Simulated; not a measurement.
# 1T-SnS2 monolayer in a perpendicular field, part 3 of 4

Wanted: the out-of-plane response of the 1T-SnS2 monolayer. A positive field points along +c.

Plane-wave DFT, r2SCAN-D4, built-in PAW (set soft_1); PAW set soft_1 (the session's first sound run).

So far. Step 8 (Atoms held, field 0.35 V/Å): The dipole is 0.105 e·Å, and the gap 1.969 eV.

### 9. Response, atoms held

This step: plane-wave DFT, r2SCAN-D4, built-in PAW (set soft_1); response to a field along the normal, atoms held; PAW set soft_1.

The dipoles give the slope, and the difference of two potentials shows where the field is screened.

This step gave:

| Quantity | Value |
| --- | --- |
| equivalent conductor thickness p/(ε₀AE) | 4.686 Å |
| distance between the outer atoms | 2.928 Å |

The dipole of the cell by applied field:

| applied field (V/Å) | dipole of the cell (e·Å) |
| --- | --- |
| -0.200 | -0.0601 |
| -0.100 | -0.0300 |
| 0.000 | -3.2e-7 |
| 0.100 | 0.0300 |
| 0.200 | 0.0601 |
| 0.350 | 0.105 |

Local field over the applied field, running mean. From the potentials at -0.1 and 0.1 V/Å; running mean over 2.5 Å. Local field over applied field against z:

| z (Å) | local field over applied field |
| --- | --- |
| 4.05 | 1.000 |
| 4.45 | 1.000 |
| 4.71 | 0.999 |
| 5.10 | 0.998 |
| 5.49 | 0.993 |
| 5.76 | 0.988 |
| 6.15 | 0.970 |
| 6.54 | 0.931 |
| 6.80 | 0.887 |
| 7.19 | 0.790 |
| 7.46 | 0.709 |
| 7.85 | 0.575 |
| 8.24 | 0.432 |
| 8.50 | 0.341 |
| 8.89 | 0.226 |
| 9.29 | 0.148 |
| 9.55 | 0.116 |
| 9.94 | 0.0886 |
| 10.33 | 0.0731 |
| 10.60 | 0.0731 |
| 10.99 | 0.0886 |
| 11.38 | 0.116 |
| 11.64 | 0.148 |
| 12.03 | 0.226 |
| 12.43 | 0.341 |
| 12.69 | 0.432 |
| 13.08 | 0.575 |
| 13.47 | 0.709 |
| 13.73 | 0.790 |
| 14.13 | 0.887 |
| 14.39 | 0.931 |
| 14.78 | 0.970 |
| 15.17 | 0.988 |
| 15.43 | 0.993 |
| 15.83 | 0.998 |
| 16.22 | 0.999 |
| 16.48 | 1.000 |
| 16.87 | 1.000 |

Electrons, planar mean, per unit field. Induced electron density against z:

z (Å), induced electron density (e/Å³ per V/Å) and a bar from the least value:
```
     4.05    0.00000 ###############
     4.45    0.00000 ###############
     4.71    0.00000 ###############
     5.10    0.00001 ###############
     5.49    0.00002 ###############
     5.76    0.00005 ###############
     6.15    0.00013 ################
     6.54    0.00032 ################
     6.80    0.00058 ##################
     7.19    0.00129 #####################
     7.46    0.00202 ########################
     7.85    0.00323 #############################
     8.24    0.00338 ##############################
     8.50    0.00236 #########################
     8.89    0.00123 ####################
     9.29    0.00092 ###################
     9.55   -0.00010 ###############
     9.94   -0.00112 ##########
    10.33   -0.00030 ##############
    10.60    0.00030 ################
    10.99    0.00112 ####################
    11.38    0.00010 ###############
    11.64   -0.00092 ###########
    12.03   -0.00123 ##########
    12.43   -0.00236 #####
    12.69   -0.00338 
    13.08   -0.00323 #
    13.47   -0.00202 ######
    13.73   -0.00129 #########
    14.13   -0.00058 ############
    14.39   -0.00032 ##############
    14.78   -0.00013 ##############
    15.17   -0.00005 ###############
    15.43   -0.00002 ###############
    15.83   -0.00001 ###############
    16.22    0.00000 ###############
    16.48    0.00000 ###############
    16.87    0.00000 ###############
```

The smaller of the gaps on the path and on the k-mesh, counted as 0 under 0.03 eV. The gap stays at 1.97 eV for applied field from -0.2 to 0.35 V/Å.

By hand: between -0.1 and 0.1 V/Å the dipole changes by 0.06007 e·Å, a slope of 0.3004 e·Å²/V. A perfect conductor of thickness t has p = ε₀AEt, so t = 180.95 × 0.3004 / 11.598 = 4.69 Å (e/ε₀ = 180.95 V·Å, A in Å²).

The induced dipole is that of a conductor 4.69 Å thick.

### 10. Field on, atoms free, field 0.1 V/Å

This step: plane-wave DFT, r2SCAN-D4, built-in PAW (set soft_1); PAW set soft_1.

Now the atoms may follow the field. A weak field makes forces of meV/Å to tens of meV/Å, so the force tolerance is set well below the usual one.

Input file input.yaml:

```yaml
crystal:
  lattice:
    - [3.6595936231, 0.0, 0.0]
    - [-1.8297968115, 3.1693010451, 0.0]
    - [0.0, 0.0, 20.928363052]
  atoms:
    - { symbol: S, position: [0.6666666667, 0.3333333333, 0.4300384114] }
    - { symbol: Sn, position: [0.0, 0.0, 0.5] }
    - { symbol: S, position: [0.3333333333, 0.6666666667, 0.5699615886] }
kpoints:
  mp_grid: { grid: [12, 12, 1] }
hamiltonian:
  xc: r2scan
  dispersion: d4
  pseudopotentials: { kind: paw, paw: { folder: soft_1 } }
scf:
  occupations: { method: fermi_dirac, width: 0.02585 }
  convergence: { dr2_threshold: 1.0e-10 }
efield:
  axis: 3
  dipole_correction: true
  ramp_position: 0.9403
  ramp_width: 0.1195
  amplitude: 0.1
relax:
  f_tol: 0.001
  max_steps: 60
output:
  write_potential: true
  write_density: true
  volumetric_format: npy
```

The run is started by

```
dft run input.yaml --threads 4 --pin off --max-ram 6144MiB --backend cpu --events-out ev --progress --plain --runs-dir out
```

Numbers of over 12 decimals in the logs are rounded to 6 here.

The program printed:

```text
[...]
Crystal: 3 atoms, lattice volume = 242.735 Å³
Basis set: ecut = 500 eV, 6221 PW (Γ), exchange–correlation on 108×108×640 points (64 copies of the dense FFT grid, shifted against one another)
Bands: 17, of which v1, the nominal top of the filled ones, is band 13 counted from 1 (12 counted from 0)
Symmetry: 6 space group operations
k-points: 19 of 144 (time reversal used)
[...]
SCF iter   1: F=—  HF=-7852.270990 eV  |F-HF|=—  |Δ(HF+E_count)|=         —  Δρ=2.20e-2  dr2=1.77e0  dr2_τ=4.33e-2  ethr=3.10e-3  p=-0.000 e·Å  D=-1.93e-9 V/Å  ΔV_dip=0.00 eV  dr2_dipole=1.10e-2  V_vac-E_F(+/−)=7.41/5.63 eV  ⟨swp⟩=11.6  Hψ=2720  notcnv=0
[...]
SCF iter  12: F=-7852.016332 eV  HF=-7852.016332 eV  |F-HF|=2.18e-11  |Δ(HF+E_count)|=  7.09e-11  Δρ=4.21e-8  dr2=1.53e-11  dr2_τ=2.84e-13  ethr=1.00e-12  p=0.030 e·Å  D=2.24e-2 V/Å  ΔV_dip=-0.47 eV  dr2_dipole=3.03e-12  V_vac-E_F(+/−)=6.74/5.43 eV  ⟨swp⟩=8.5  Hψ=1948  notcnv=0
SCF 1 converged in 12 iterations: F = -7852.016332 eV  dr2 = 1.53e-11
[...]
relax step   1: F+E_penalty+E_count = -7852.01633202 eV  Δ(F+E_penalty+E_count) = +0.000e0 eV  max|allowed force component| = 3.887e-2 eV/Å  Δτ_max = 0.0000 Å  (12 SCF iters, accepted)
[...]
SCF iter  10: F=-7852.016331 eV  HF=-7852.016331 eV  |F-HF|=1.27e-11  |Δ(HF+E_count)|=  9.09e-12  Δρ=3.97e-8  dr2=6.98e-12  dr2_τ=2.39e-13  ethr=1.00e-12  p=0.032 e·Å  D=2.35e-2 V/Å  ΔV_dip=-0.49 eV  dr2_dipole=2.87e-13  V_vac-E_F(+/−)=6.73/5.44 eV  ⟨swp⟩=8.0  Hψ=1885  notcnv=0
SCF 2 converged in 10 iterations: F = -7852.016331 eV  dr2 = 6.98e-12
relax step   2: F+E_penalty+E_count = -7852.01633112 eV  Δ(F+E_penalty+E_count) = +9.053e-7 eV  max|allowed force component| = 3.926e-2 eV/Å  Δτ_max = 0.0026 Å  (10 SCF iters, rejected (line search))
SCF iter   1: F=—  HF=-7852.016340 eV  |F-HF|=—  |Δ(HF+E_count)|=         —  Δρ=6.60e-5  dr2=7.73e-5  dr2_τ=1.75e-5  ethr=2.97e-6  p=0.032 e·Å  D=2.35e-2 V/Å  ΔV_dip=-0.49 eV  dr2_dipole=1.70e-5  V_vac-E_F(+/−)=6.73/5.44 eV  ⟨swp⟩=3.0  Hψ=819  notcnv=0
[...]
SCF iter   9: F=-7852.016370 eV  HF=-7852.016370 eV  |F-HF|=1.00e-11  |Δ(HF+E_count)|=  1.36e-11  Δρ=4.87e-8  dr2=1.16e-11  dr2_τ=2.34e-13  ethr=1.00e-12  p=0.031 e·Å  D=2.30e-2 V/Å  ΔV_dip=-0.48 eV  dr2_dipole=1.08e-12  V_vac-E_F(+/−)=6.73/5.44 eV  ⟨swp⟩=7.9  Hψ=1793  notcnv=0
SCF 3 converged in 9 iterations: F = -7852.016370 eV  dr2 = 1.16e-11
relax step   3: F+E_penalty+E_count = -7852.01636988 eV  Δ(F+E_penalty+E_count) = -3.786e-5 eV  max|allowed force component| = 1.012e-4 eV/Å  Δτ_max = 0.0013 Å  (9 SCF iters, accepted)
[...]
the band table was solved once a step of the walk had ended and its energy, with any forces and stress, was formed, with the checks that follow a solve (2319 applications of the Hamiltonian). They found nothing against the state; the energy, forces and stress were not computed again (output.eigenvalues in the input reference)
[...]
SCF iter   2: F=-7852.016370 eV  HF=-7852.016370 eV  |F-HF|=5.64e-11  |Δ(HF+E_count)|=  9.09e-13  Δρ=4.93e-8  dr2=4.54e-11  dr2_τ=6.88e-13  ethr=1.00e-12  p=0.031 e·Å  D=2.30e-2 V/Å  ΔV_dip=-0.48 eV  dr2_dipole=1.12e-11  V_vac-E_F(+/−)=6.73/5.44 eV  ⟨swp⟩=7.4  Hψ=1642  notcnv=0
SCF 4 converged in 2 iterations: F = -7852.016370 eV  dr2 = 4.54e-11
[...]
SCF converged after 2 iterations
Free energy (F): -7852.016370 eV
[...]
Internal energy: -7852.016370 eV  (E = F + TS)
E sigma→0 (E₀):  -7852.016370 eV
Fermi energy:    -2.420035 eV
Dipole field:    D = 0.022949 V/Å  (p = 0.030785 e·Å, saw-weighted, corrected)
Work function:   not extracted (applied field tilts the vacuum); planar V_es + V_field profile in the machine report
[...]
--- Forces (eV/Å), atoms counted from 1 ---
  atom   1  S      0.00000000    -0.00000000    -0.00009619
  atom   2  Sn    -0.00000000     0.00000000    -0.00000240
  atom   3  S     -0.00000000     0.00000000     0.00009632
  max |Σ_I F_I| component: 2.27e-6 eV/Å
--- Band table (eV; the first three rows and the last of 19) ---
  k-point 0: bands = [... 9 lower, -3.9321, -3.9321, -3.5249, -3.5249, -0.4332, 0.9832, 2.5134, 2.5134]
  k-point 1: bands = [... 9 lower, -4.2049, -4.1715, -3.8069, -3.4475, -0.1554, 1.3814, 2.4239, 2.6999]
  k-point 2: bands = [... 9 lower, -4.6132, -4.4932, -4.1160, -3.4201, 0.0114, 1.8665, 2.8670, 3.1481]
  k-point 18: bands = [... 9 lower, -7.0532, -6.6464, -4.0478, -4.0370, -0.2707, 3.4162, 3.4204, 4.8364]
--- Relaxed structure (3 steps of the walk, 2 accepted, 0 SCFs on fresh bases) ---
  F+E_penalty+E_count = -7852.01636988 eV   max|allowed force component| = 1.012e-4 eV/Å
  atoms:
    - { symbol: S, position: [0.666667, 0.333333, 0.430002] }
    - { symbol: Sn, position: [0, 0, 0.500062] }
    - { symbol: S, position: [0.333333, 0.666667, 0.569936] }
```

Wall time 24 s (4 threads of Arm Neoverse V1, shared host); peak memory 0.91 GiB; 85 s of CPU time.

No atom moved by 0.005 Å in the relaxation.

This step gave:

```
gap on the k-mesh       : 1.973 eV
dipole along the normal : 0.03079 e·Å
```

The relaxation took 3 steps and lowered the energy by 3.8e-5 eV; the largest force on the free atoms ends at 1.0e-4 eV/Å.

The dipole is 0.0308 e·Å, and the gap on the mesh 1.973 eV.

### 11. Relaxing in the field, field -0.1 V/Å

The opposite sign, again from the field-free geometry; the difference of the two cancels what relaxes without a field.

input.yaml, as its differences from that of step 10:

```diff
@@ -23,3 +23,3 @@
   ramp_width: 0.1195
-  amplitude: 0.1
+  amplitude: -0.1
 relax:
```

The program printed:

```text
[...]
Crystal: 3 atoms, lattice volume = 242.735 Å³
Basis set: ecut = 500 eV, 6221 PW (Γ), exchange–correlation on 108×108×640 points (64 copies of the dense FFT grid, shifted against one another)
Bands: 17, of which v1, the nominal top of the filled ones, is band 13 counted from 1 (12 counted from 0)
Symmetry: 6 space group operations
k-points: 19 of 144 (time reversal used)
[...]
k-point 18: bands = [... 9 lower, -7.0530, -6.6463, -4.0476, -4.0368, -0.2705, 3.4163, 3.4206, 4.8366]
--- Relaxed structure (3 steps of the walk, 2 accepted, 0 SCFs on fresh bases) ---
  F+E_penalty+E_count = -7852.01636988 eV   max|allowed force component| = 1.014e-4 eV/Å
  atoms:
    - { symbol: S, position: [0.666667, 0.333333, 0.430064] }
    - { symbol: Sn, position: [0, 0, 0.499938] }
    - { symbol: S, position: [0.333333, 0.666667, 0.569998] }
[key lines of the parts left out:]
SCF converged after 2 iterations
Free energy (F): -7852.016370 eV
Fermi energy:    -2.419873 eV
Dipole field:    D = -0.022950 V/Å  (p = -0.030785 e·Å, saw-weighted, corrected)
```

Elapsed: 25 s, on 4 threads; peak memory 0.91 GiB.

No atom moved by 0.005 Å in the relaxation.

Numbers from this step:

```
dipole along the normal : -0.03079 e·Å
```

The relaxation took 3 steps and lowered the energy by 3.8e-5 eV; the largest force on the free atoms ends at 1.0e-4 eV/Å.

The dipole is -0.0308 e·Å, and the gap on the mesh 1.973 eV.

### 12. Response, atoms relaxed

This step: plane-wave DFT, r2SCAN-D4, built-in PAW (set soft_1); response to a field along the normal, atoms relaxed; PAW set soft_1.

The same analysis on the two relaxed runs holds the ionic part too; their mesh is coarser, so small differences from the held value can come from that.

This step gave:

```
equivalent conductor thickness p/(ε₀AE) : 4.803 Å
distance between the outer atoms        : 2.929 Å
```

The dipole of the cell by applied field:

| applied field (V/Å) | dipole of the cell (e·Å) |
| --- | --- |
| -0.1000 | -0.0308 |
| 0.1000 | 0.0308 |

Local field over the applied field, running mean. From the potentials at -0.1 and 0.1 V/Å; running mean over 2.5 Å. Local field over applied field against z:

| z (Å) | local field over applied field |
| --- | --- |
| 4.5 | 0.999 |
| 5.0 | 0.998 |
| 5.5 | 0.993 |
| 6.0 | 0.977 |
| 6.5 | 0.931 |
| 7.0 | 0.818 |
| 7.5 | 0.695 |
| 8.0 | 0.571 |
| 8.5 | 0.436 |
| 9.0 | 0.184 |
| 9.5 | 0.113 |
| 10.0 | -0.0640 |
| 10.5 | -0.0678 |
| 11.0 | -0.0438 |
| 11.5 | 0.125 |
| 12.0 | 0.207 |
| 12.5 | 0.469 |
| 13.0 | 0.588 |
| 13.5 | 0.711 |
| 14.0 | 0.839 |
| 14.5 | 0.941 |
| 15.0 | 0.981 |
| 15.5 | 0.994 |
| 16.0 | 0.998 |
| 16.5 | 1.000 |

Electrons, planar mean, per unit field. Induced electron density against z:

z (Å), induced electron density (e/Å³ per V/Å) and a bar from the least value:
```
      4.5     0.0000 ###############
      5.0     0.0000 ###############
      5.5     0.0000 ###############
      6.0     0.0001 ################
      6.5     0.0003 ################
      7.0     0.0009 ################
      7.5     0.0025 #################
      8.0     0.0049 ###################
      8.5     0.0037 ##################
      9.0     0.0005 ################
      9.5    -0.0049 ############
     10.0    -0.0223 
     10.5     0.0032 ##################
     11.0     0.0210 ##############################
     11.5     0.0034 ##################
     12.0    -0.0007 ###############
     12.5    -0.0044 ############
     13.0    -0.0046 ############
     13.5    -0.0022 ##############
     14.0    -0.0008 ###############
     14.5    -0.0003 ###############
     15.0    -0.0001 ###############
     15.5     0.0000 ###############
     16.0     0.0000 ###############
     16.5     0.0000 ###############
```

The induced dipole is that of a conductor 4.80 Å thick.

### 13. Same geometry, cutoff 420 eV, functional LDA

This step: plane-wave DFT, LDA, built-in PAW (set soft_1); PAW set soft_1.

The geometry is kept and the functional is LDA; other changes against the main runs: SCF threshold 1.0e-10 → 1.0e-09 eV, cutoff 500 → 420, k-mesh 18×18×1 → 6×6×1 and no dispersion term, which doesn't act on the electrons.

input.yaml, the sections that differ from step 11:

```yaml
kpoints:
  mp_grid: { grid: [6, 6, 1] }
hamiltonian:
  xc: lda
  pseudopotentials: { kind: paw, paw: { folder: soft_1 }, xc_functional: pbe }
scf:
  occupations: { method: fermi_dirac, width: 0.02585 }
  convergence: { dr2_threshold: 1.0e-09 }
efield:
  axis: 3
  dipole_correction: true
  ramp_position: 0.9403
  ramp_width: 0.1195
  amplitude: 0.1
# crystal, output: as in step 11
# relax: removed
```

The program printed:

```text
[...]
Crystal: 3 atoms, lattice volume = 242.735 Å³
Basis set: ecut = 420 eV, 4689 PW (Γ)
Bands: 17, of which v1, the nominal top of the filled ones, is band 13 counted from 1 (12 counted from 0)
Symmetry: 6 space group operations
k-points: 7 of 36 (time reversal used)
[...]
SCF iter   1: F=—  HF=-7620.233245 eV  |F-HF|=—  |Δ(HF+E_count)|=         —  Δρ=2.03e-2  dr2=1.57e0  ethr=3.10e-3  p=0.032 e·Å  D=2.36e-2 V/Å  ΔV_dip=-0.49 eV  dr2_dipole=1.50e-5  V_vac-E_F(+/−)=7.35/6.06 eV  ⟨swp⟩=11.6  Hψ=946  notcnv=0
[...]
SCF iter  12: F=-7619.721065 eV  HF=-7619.721065 eV  |F-HF|=1.59e-10  |Δ(HF+E_count)|=   1.15e-9  Δρ=3.21e-7  dr2=2.33e-10  ethr=3.85e-12  p=0.031 e·Å  D=2.28e-2 V/Å  ΔV_dip=-0.48 eV  dr2_dipole=2.46e-12  V_vac-E_F(+/−)=6.84/5.54 eV  ⟨swp⟩=6.0  Hψ=454  notcnv=0
SCF 1 converged in 12 iterations: F = -7619.721065 eV  dr2 = 2.33e-10
[...]
SCF converged after 12 iterations
Free energy (F): -7619.721065 eV
[...]
Internal energy: -7619.721065 eV  (E = F + TS)
E sigma→0 (E₀):  -7619.721065 eV
Fermi energy:    -2.550300 eV
Dipole field:    D = 0.022799 V/Å  (p = 0.030584 e·Å, saw-weighted, corrected)
Work function:   not extracted (applied field tilts the vacuum); planar V_es + V_field profile in the machine report
[...]
--- Band table (eV; the first three rows and the last of 7) ---
  k-point 0: bands = [... 9 lower, -3.7997, -3.7997, -3.3837, -3.3837, -0.9858, 0.3509, 2.0187, 2.0187]
  k-point 1: bands = [... 9 lower, -4.4710, -4.3954, -3.9914, -3.2874, -0.4125, 1.2290, 2.2644, 2.6284]
  k-point 2: bands = [... 9 lower, -5.3348, -5.2807, -3.7830, -3.4400, -1.3109, 1.5150, 2.8430, 3.2663]
  k-point 6: bands = [... 9 lower, -6.9097, -6.5028, -3.9214, -3.9087, -0.6506, 2.8202, 2.8306, 4.2030]
```

Wall time 1.9 s (4 threads); peak memory 0.38 GiB.

This step gave:

```yaml
dipole_along_the_normal: 0.03058 e·Å
```

The dipole is 0.0306 e·Å.

### 14. Same geometry, cutoff 420 eV, functional LDA (run 2)

The same run in the opposite field.

input.yaml, as its differences from that of step 13:

```diff
@@ -22,3 +22,3 @@
   ramp_width: 0.1195
-  amplitude: 0.1
+  amplitude: -0.1
 output:
```

The program printed:

```text
[...]
Crystal: 3 atoms, lattice volume = 242.735 Å³
Basis set: ecut = 420 eV, 4689 PW (Γ)
Bands: 17, of which v1, the nominal top of the filled ones, is band 13 counted from 1 (12 counted from 0)
Symmetry: 6 space group operations
k-points: 7 of 36 (time reversal used)
[...]
--- Band table (eV; the first three rows and the last of 7) ---
  k-point 0: bands = [... 9 lower, -3.7996, -3.7996, -3.3836, -3.3836, -0.9856, 0.3510, 2.0189, 2.0189]
  k-point 1: bands = [... 9 lower, -4.4709, -4.3952, -3.9913, -3.2872, -0.4124, 1.2292, 2.2646, 2.6286]
  k-point 2: bands = [... 9 lower, -5.3347, -5.2805, -3.7829, -3.4398, -1.3108, 1.5151, 2.8432, 3.2665]
  k-point 6: bands = [... 9 lower, -6.9096, -6.5026, -3.9212, -3.9085, -0.6504, 2.8203, 2.8307, 4.2032]
[key lines of the parts left out:]
SCF converged after 13 iterations
Free energy (F): -7619.721065 eV
Fermi energy:    -2.550138 eV
Dipole field:    D = -0.022801 V/Å  (p = -0.030586 e·Å, saw-weighted, corrected)
```

Run time: 1.9 s. Hardware: 4 threads; peak memory 0.38 GiB; 5.6 s of CPU time.

The dipole is -0.0306 e·Å.

### 15. Response at this level

This step: plane-wave DFT, LDA, built-in PAW (set soft_1); response to a field along the normal, atoms held; PAW set soft_1.

The two signs of the field give the slope at this level.

Numbers from this step:

```
equivalent conductor thickness p/(ε₀AE) : 4.772 Å
distance between the outer atoms        : 2.928 Å
```

The induced dipole is that of a conductor 4.77 Å thick.

### 16. Same geometry, cutoff 420 eV, functional PBE

This step: plane-wave DFT, PBE, built-in PAW (set soft_1); PAW set soft_1.

The geometry is kept and the functional is PBE; other changes against the main runs: SCF threshold 1.0e-10 → 1.0e-09 eV, cutoff 500 → 420, k-mesh 18×18×1 → 6×6×1 and no dispersion term, which doesn't act on the electrons.

input.yaml, as its differences from that of step 14:

```diff
@@ -12,4 +12,4 @@
 hamiltonian:
-  xc: lda
-  pseudopotentials: { kind: paw, paw: { folder: soft_1 }, xc_functional: pbe }
+  xc: pbe
+  pseudopotentials: { kind: paw, paw: { folder: soft_1 } }
 scf:
@@ -22,3 +22,3 @@
   ramp_width: 0.1195
-  amplitude: -0.1
+  amplitude: 0.1
 output:
```

The program printed:

```text
[...]
Crystal: 3 atoms, lattice volume = 242.735 Å³
Basis set: ecut = 420 eV, 4689 PW (Γ)
Bands: 17, of which v1, the nominal top of the filled ones, is band 13 counted from 1 (12 counted from 0)
Symmetry: 6 space group operations
k-points: 7 of 36 (time reversal used)
[...]
--- Band table (eV; the first three rows and the last of 7) ---
  k-point 0: bands = [... 9 lower, -3.6056, -3.6056, -3.2154, -3.2154, -0.6122, 0.7447, 2.3643, 2.3643]
  k-point 1: bands = [... 9 lower, -4.2695, -4.1825, -3.7924, -3.1145, -0.0879, 1.6073, 2.5875, 2.9674]
  k-point 2: bands = [... 9 lower, -5.1141, -5.0680, -3.5966, -3.2628, -0.9641, 1.8864, 3.1487, 3.5919]
  k-point 6: bands = [... 9 lower, -6.6763, -6.2581, -3.7305, -3.7175, -0.3282, 3.1499, 3.1596, 4.5380]
[key lines of the parts left out:]
SCF converged after 12 iterations
Free energy (F): -7829.534011 eV
Fermi energy:    -2.285788 eV
Dipole field:    D = 0.022666 V/Å  (p = 0.030405 e·Å, saw-weighted, corrected)
```

Run time: 1.9 s. Hardware: 4 threads; peak memory 0.39 GiB; 5.6 s of CPU time.

The dipole is 0.0304 e·Å.

(Continued in part 4 of 4.)

[Logs are printed without paths, hosts, clocks, repeated set-up lines and the standing remarks that a program may print on its own settings, such as how far it seeks lower states.]

[Hosts, paths, dates, database ids (printed as entryN), source tags and the programs' standing remarks are cut or masked in the printed files.]

[Maps of the electrostatic potential energy from the program leave out the sawtooth potential of an applied field or a dipole correction, so their vacuum need not be flat; planar profiles and work functions include it.]
